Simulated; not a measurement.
Computed results, one entry a study.

```xyz
2
Lattice="2.936 0.000 0.000 0.000 2.936 0.000 0.000 0.000 2.936" Properties=species:S:1:pos:R:3 pbc="T T T" subject="LiV in the B2 ordering: lattice stability ahead of a resistivity run" method="DFT PBEsol, scalar-relativistic, plane waves, PAW" program="unnamed code" settings_of_one_run="cutoff 420 eV, 8×8×8 k-mesh, Methfessel-Paxton occupations, smearing width 0.2 eV, 2×2×2 q-mesh" cost="6 runs, 26 s in all on 4 threads of Arm Neoverse V2, shared host (the runs of this entry)" notes="The structure was built from a prototype and need not be the compound’s stable phase. This run has no spin polarisation, although V can carry a moment. The program’s warnings: vibrations at or below zero. The structure is a hand-built model. The structure was built by hand as an ordered model, and its stability against other phases was not tested." phonon_run_of_the_rows_without_a_label_of_their_own="PBEsol, q 2×2×2, k 8×8×8" softest_mode_on_the_q_mesh="24.1 cm⁻¹ at q = (0, 0.5, 0.5)" highest_frequency_solved_or_plainly_interpolated="508 cm⁻¹"
Li    0.000    0.000    0.000
V     1.468    1.468    1.468
```

[Logs are printed without paths, hosts, clocks, repeated set-up lines and the standing remarks that a program may print on its own settings, such as how far it seeks lower states.]

[Hosts, paths, dates, database ids (printed as entryN), source tags and the programs' standing remarks are cut or masked in the printed files.]
